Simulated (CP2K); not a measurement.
**Core excitations of ethyl trifluoroacetate**

Aim: the absorption lines of gas-phase ethyl trifluoroacetate (F K edge), atom by atom, and how they depend on functional, basis and the core-level correction.

Calculated with CP2K 2026.2; linear-response TDDFT with core-valence separation, all-electron GAPW.

Report form: the programs' logs are mostly left out.

## (1) Set-up

Bond lengths: C1–C2 1.516 Å, C2–O3 1.433 Å, O3–C4 1.372 Å, C4–O5 1.228 Å, C4–C6 1.528 Å, C6–F7 1.364 Å, C6–F8 1.363 Å, C6–F9 1.364 Å, C1–H10 1.094 Å, C1–H11 1.095 Å, C1–H12 1.095 Å, C2–H13 1.096 Å, C2–H14 1.096 Å. Angles: C1–C2–O3 108.2°, C1–C2–H13 109.7°, C1–C2–H14 109.7°, O3–C2–H13 109.7°, O3–C2–H14 109.7°, H13–C2–H14 109.8°, C2–C1–H10 110.9°, C2–C1–H11 110.6°, C2–C1–H12 110.6°, H10–C1–H11 108.9°, H10–C1–H12 108.9°, H11–C1–H12 106.9°, C2–O3–C4 114.5°, O3–C4–O5 123.7°.

## (2) Geometry

The start structure is a rough guess, built from the bonding pattern.

run.inp

```
&GLOBAL
  PROJECT mol
  RUN_TYPE GEO_OPT
  PRINT_LEVEL LOW
  PREFERRED_DIAG_LIBRARY SCALAPACK
&END GLOBAL
&MOTION
  &GEO_OPT
    OPTIMIZER BFGS
    MAX_ITER 60
    MAX_FORCE 6.0E-4
    MAX_DR 6.0E-3
    RMS_DR 3.0E-3
  &END GEO_OPT
&END MOTION
&FORCE_EVAL
  &DFT
    BASIS_SET_FILE_NAME BASIS_MOLOPT_UZH
    POTENTIAL_FILE_NAME POTENTIAL_UZH
    CHARGE 0
    &MGRID
      CUTOFF 320
      REL_CUTOFF 40
    &END MGRID
    &SCF
      EPS_SCF 1.0E-6
      MAX_SCF 60
    &END SCF
    &XC
      &XC_FUNCTIONAL PBE
      &END XC_FUNCTIONAL
    &END XC
  &END DFT
  &SUBSYS
    &CELL
      ABC 14 14 14
      PERIODIC XYZ
    &END CELL
    &TOPOLOGY
      &CENTER_COORDINATES
      &END CENTER_COORDINATES
    &END TOPOLOGY
    &COORD
      C    -2.315900    0.342700    0.161500
      C    -1.126400   -0.480600   -0.292800
      O     0.068800    0.197400    0.114300
      C     1.231900   -0.440800   -0.234100
      O     1.267900   -1.505600   -0.844500
      C     2.444800    0.357100    0.241900
      F     2.485900    1.609500   -0.297300
      F     3.632000   -0.231600   -0.076000
      F     2.455600    0.526300    1.595500
      H    -3.255400   -0.136500   -0.127700
      H    -2.303700    0.470000    1.249000
      H    -2.280600    1.345500   -0.276900
      H    -1.140700   -0.580800   -1.383800
      H    -1.164300   -1.472700    0.170700
    &END COORD
    &KIND C
      BASIS_SET TZV2P-MOLOPT-PBE-GTH-q4
      POTENTIAL GTH-PBE-q4
    &END KIND
    &KIND O
      BASIS_SET TZV2P-MOLOPT-PBE-GTH-q6
      POTENTIAL GTH-PBE-q6
    &END KIND
    &KIND F
      BASIS_SET TZV2P-MOLOPT-PBE-GTH-q7
      POTENTIAL GTH-PBE-q7
    &END KIND
    &KIND H
      BASIS_SET TZV2P-MOLOPT-PBE-GTH-q1
      POTENTIAL GTH-PBE-q1
    &END KIND
  &END SUBSYS
&END FORCE_EVAL
```

Started as:

```bash
OMP_NUM_THREADS=2 cp2k.psmp -i run.inp -o run.out
```

Wall time 11 min (2 threads of Arm Neoverse V1, shared host); peak memory 1.6 GiB.

The optimisation converged. Bond lengths (Å): C1–C2 1.511, C2–O3 1.475, O3–C4 1.349, C4–O5 1.215, C4–C6 1.559, C6–F7 1.369, C6–F8 1.351, C6–F9 1.365, C–H 1.097 to 1.099.

## (3) F K edge, PBEh(45%), aug-cc-pVDZ

One atom of each bonding pattern is excited: F7 (bonded to C), counted 2 times. In this conformer some atoms with the same bonds differ in their surroundings; their lines aren't computed.

run.inp

```
&GLOBAL
  PROJECT mol
  RUN_TYPE ENERGY
  PRINT_LEVEL LOW
  PREFERRED_DIAG_LIBRARY SCALAPACK
&END GLOBAL
&FORCE_EVAL
  &DFT
    BASIS_SET_FILE_NAME EMSL_BASIS_SETS
    POTENTIAL_FILE_NAME POTENTIAL
    AUTO_BASIS RI_XAS MEDIUM
    CHARGE 0
    &MGRID
      CUTOFF 300
      REL_CUTOFF 50
      NGRIDS 5
    &END MGRID
    &QS
      METHOD GAPW
    &END QS
    &POISSON
      PERIODIC NONE
      PSOLVER WAVELET
    &END POISSON
    &SCF
      SCF_GUESS ATOMIC
      EPS_SCF 1.0E-07
      MAX_SCF 60
    &END SCF
    &XC
      &XC_FUNCTIONAL
        &HYB_GGA_XC_PBEH
          _BETA 0.45
        &END HYB_GGA_XC_PBEH
      &END XC_FUNCTIONAL
      &HF
        FRACTION 0.45
        &MEMORY
          MAX_MEMORY 3600
        &END MEMORY
      &END HF
    &END XC
    &XAS_TDP
      &DONOR_STATES
        DEFINE_EXCITED BY_INDEX
        ATOM_LIST 7
        STATE_TYPES 1s
        N_SEARCH 9
        LOCALIZE
      &END DONOR_STATES
      TAMM_DANCOFF T
      N_EXCITED 30
      GRID F 150 200
      &KERNEL
        RI_REGION 3
        &XC_FUNCTIONAL
          &HYB_GGA_XC_PBEH
            _BETA 0.45
          &END HYB_GGA_XC_PBEH
        &END XC_FUNCTIONAL
        &EXACT_EXCHANGE
          FRACTION 0.45
        &END EXACT_EXCHANGE
      &END KERNEL
    &END XAS_TDP
    &LOCALIZE
    &END LOCALIZE
  &END DFT
  &SUBSYS
    &CELL
      ABC 15 15 15
      PERIODIC NONE
    &END CELL
    &TOPOLOGY
      &CENTER_COORDINATES
      &END CENTER_COORDINATES
    &END TOPOLOGY
    &COORD
      C    -2.312911    0.367157    0.183847
      C    -1.151063   -0.475619   -0.289342
      O     0.097144    0.205102    0.104404
      C     1.220944   -0.452847   -0.247551
      O     1.307094   -1.509647   -0.840719
      C     2.457845    0.364123    0.236358
      F     2.448269    1.614050   -0.321869
      F     3.617401   -0.242073   -0.101509
      F     2.446165    0.485291    1.596196
      H    -3.251194   -0.124707   -0.108225
      H    -2.310174    0.476485    1.275461
      H    -2.294821    1.365347   -0.271045
      H    -1.133221   -0.597289   -1.380368
      H    -1.141478   -1.475374    0.164362
    &END COORD
    &KIND C
      BASIS_SET aug-cc-pVDZ
      POTENTIAL ALL
    &END KIND
    &KIND O
      BASIS_SET aug-cc-pVDZ
      POTENTIAL ALL
    &END KIND
    &KIND F
      BASIS_SET aug-cc-pVDZ
      POTENTIAL ALL
    &END KIND
    &KIND H
      BASIS_SET aug-cc-pVDZ
      POTENTIAL ALL
    &END KIND
  &END SUBSYS
&END FORCE_EVAL
```

Elapsed: 2.6 min, on 2 threads; peak memory 3.4 GiB; 4.6 min of CPU time.

252 basis functions. The leading line of an atom is its first one with 35 % of the strongest within 2.5 eV of its lowest line over the strength cut. The first lines with a strength over 0.0015, states within 0.01 eV together:

```csv
atom,energy (eV),states,"strength, one atom"
"F7 (bonded to C), 2 alike",683.25,1,0.0238
,685.39,1,0.0156
,685.76,1,0.0064
,686.42,1,0.0023
,686.65,1,0.0056
,686.79,1,0.0016
,687.03,1,0.0023
```

On this uncorrected scale the thresholds (GW2X ionisation energy less its shift, from the run below) lie at F7 687.3 eV; lines above them are discretised continuum.

Broadened with Gaussians of full width 0.5 eV, alike atoms added (oscillator strength per eV; rows of zeros left out):

| E (eV) | sum |
| --- | --- |
| 682.75 | 0.005 |
| 683.00 | 0.044 |
| 683.25 | 0.089 |
| 683.50 | 0.046 |
| 683.75 | 0.006 |
| 684.75 | 0.001 |
| 685.00 | 0.010 |
| 685.25 | 0.048 |
| 685.50 | 0.064 |
| 685.75 | 0.039 |
| 686.00 | 0.015 |
| 686.25 | 0.011 |
| 686.50 | 0.027 |
| 686.75 | 0.032 |
| 687.00 | 0.024 |
| 687.25 | 0.024 |
| 687.50 | 0.015 |
| 687.75 | 0.004 |
| 688.00 | 0.002 |
| 688.25 | 0.004 |
| 688.50 | 0.010 |
| 688.75 | 0.012 |
| 689.00 | 0.009 |
| 689.25 | 0.017 |
| 689.50 | 0.023 |
| 689.75 | 0.014 |
| 690.00 | 0.008 |
| 690.25 | 0.009 |
| 690.50 | 0.013 |
| 690.75 | 0.015 |
| 691.00 | 0.015 |

## (4) GW2X correction, F K edge

Changed: GW2X switched on. The orbitals of the earlier run with this functional and basis are copied in, so most of the SCF is skipped.

Edit run.inp of step 3 so:

```diff
@@ -25,3 +25,3 @@
     &SCF
-      SCF_GUESS ATOMIC
+      SCF_GUESS RESTART
       EPS_SCF 1.0E-07
@@ -64,2 +64,4 @@
       &END KERNEL
+      &GW2X
+      &END GW2X
     &END XAS_TDP
```

Wall time 51 s (2 threads); peak memory 3.6 GiB.

The closing ENERGY line (-602.481 Ha) differs from the SCF total energy (-604.895 Ha); it is printed after the GW2X step and isn't used here.

Against PBEh(45%) in aug-cc-pVDZ, the leading line moves by +6.49 eV, to 689.74 eV.

| atom | GW2X shift (eV) | core ionisation energy (eV) | leading line (eV) | term value (eV) |
| --- | --- | --- | --- | --- |
| F7 | 6.48 | 693.75 | 689.74 | 4.01 |

## (5) Another functional, F K edge

Changed: functional from PBEh(45%) to PBE.

Edit run.inp of step 3 so:

```diff
@@ -31,12 +31,5 @@
       &XC_FUNCTIONAL
-        &HYB_GGA_XC_PBEH
-          _BETA 0.45
-        &END HYB_GGA_XC_PBEH
+        &PBE
+        &END PBE
       &END XC_FUNCTIONAL
-      &HF
-        FRACTION 0.45
-        &MEMORY
-          MAX_MEMORY 3600
-        &END MEMORY
-      &END HF
     &END XC
@@ -56,9 +49,5 @@
         &XC_FUNCTIONAL
-          &HYB_GGA_XC_PBEH
-            _BETA 0.45
-          &END HYB_GGA_XC_PBEH
+          &PBE
+          &END PBE
         &END XC_FUNCTIONAL
-        &EXACT_EXCHANGE
-          FRACTION 0.45
-        &END EXACT_EXCHANGE
       &END KERNEL
```

Run time: 85 s. Hardware: 2 threads; peak memory 1.8 GiB; 2.2 min of CPU time.

Against PBEh(45%) in aug-cc-pVDZ, the leading line moves by -23.36 eV, to 659.89 eV; the strength of F7's goes from 0.0238 to 0.0029, so the two may not be the same state. The next line of F7 over the strength cut lies 4.51 eV higher, against 2.14.

## (6) Another basis, F K edge

Changed: basis from aug-cc-pVDZ to 6-31G*.

Edit run.inp of step 3 so:

```diff
@@ -94,3 +94,3 @@
     &KIND C
-      BASIS_SET aug-cc-pVDZ
+      BASIS_SET 6-31G*
       POTENTIAL ALL
@@ -98,3 +98,3 @@
     &KIND O
-      BASIS_SET aug-cc-pVDZ
+      BASIS_SET 6-31G*
       POTENTIAL ALL
@@ -102,3 +102,3 @@
     &KIND F
-      BASIS_SET aug-cc-pVDZ
+      BASIS_SET 6-31G*
       POTENTIAL ALL
@@ -106,3 +106,3 @@
     &KIND H
-      BASIS_SET aug-cc-pVDZ
+      BASIS_SET 6-31G*
       POTENTIAL ALL
```

It took 80 s on 2 threads; peak memory 1.8 GiB; 2.1 min of CPU time.

Against PBEh(45%) in aug-cc-pVDZ, the leading line moves by -0.19 eV, to 683.06 eV. The next line of F7 over the strength cut lies 2.37 eV higher, against 2.14.

| atom | energy (eV) | states | strength, one atom |
| --- | --- | --- | --- |
| F7 (bonded to C), 2 alike | 683.06 | 1 | 0.0231 |
|  | 685.43 | 1 | 0.0236 |
|  | 687.31 | 1 | 0.0101 |
|  | 688.39 | 1 | 0.0020 |

## (7) A changed run, F K edge

In this try the input is made faulty on purpose, to show what that does.

Edit run.inp of step 3 so:

```diff
@@ -25,3 +25,3 @@
     &SCF
-      SCF_GUESS ATOMIC
+      SCF_GUESS RESTART
       EPS_SCF 1.0E-07
@@ -48,3 +48,2 @@
         N_SEARCH 9
-        LOCALIZE
       &END DONOR_STATES
@@ -65,4 +64,2 @@
     &END XAS_TDP
-    &LOCALIZE
-    &END LOCALIZE
   &END DFT
```

Elapsed: 46 s, on 2 threads; peak memory 3.4 GiB.

The input has a fault: the core orbitals of equivalent atoms are not localised. Against PBEh(45%) in aug-cc-pVDZ, the leading line moves by +0.26 eV, to 683.51 eV.

The donor orbital has only 95 % of its charge on the excited atom.

```csv
atom,energy (eV),states,"strength, one atom"
"F7 (bonded to C), 2 alike",683.51,1,0.0232
,685.62,1,0.0160
,685.90,1,0.0101
,686.51,1,0.0021
```

## (8) The F K edge level by level

| level | exact exchange (%) | F7 (eV) |
| --- | --- | --- |
| PBE | 0 | 659.89 |
| PBEh(45%) | 45 | 683.25 |
| PBEh(45%) + GW2X | 45 | 689.74 |

Leading lines.

## (9) What came out

| Item | Value |
| --- | --- |
| F 1s ionisation energy, PBEh(45%) + GW2X | F7 693.75 eV |
| F K edge, leading lines, PBEh(45%) + GW2X | F7 689.74 eV |

In words: At the F K edge the leading line of F7 moves from 659.9 eV (PBE) to 683.2 eV (PBEh(45%)); with GW2X it lies at 689.7 eV (PBEh(45%)). Lines are vertical, at one geometry, with no vibrational structure. GW2X ionisation energies and lines can be off by 1 to 2 eV either way, and a good line position may hide errors that cancel. Atoms with the same bonds but other surroundings in this conformer are left out. These values hold no scalar relativity, about 0.7 eV for F 1s. Rydberg lines, and the discretised continuum above threshold, depend on the basis and the box.

[Logs are printed without paths, hosts, clocks, repeated set-up lines and the standing remarks that a program may print on its own settings, such as how far it seeks lower states.]

[Hosts, paths, dates, database ids (printed as entryN), source tags and the programs' standing remarks are cut or masked in the printed files.]
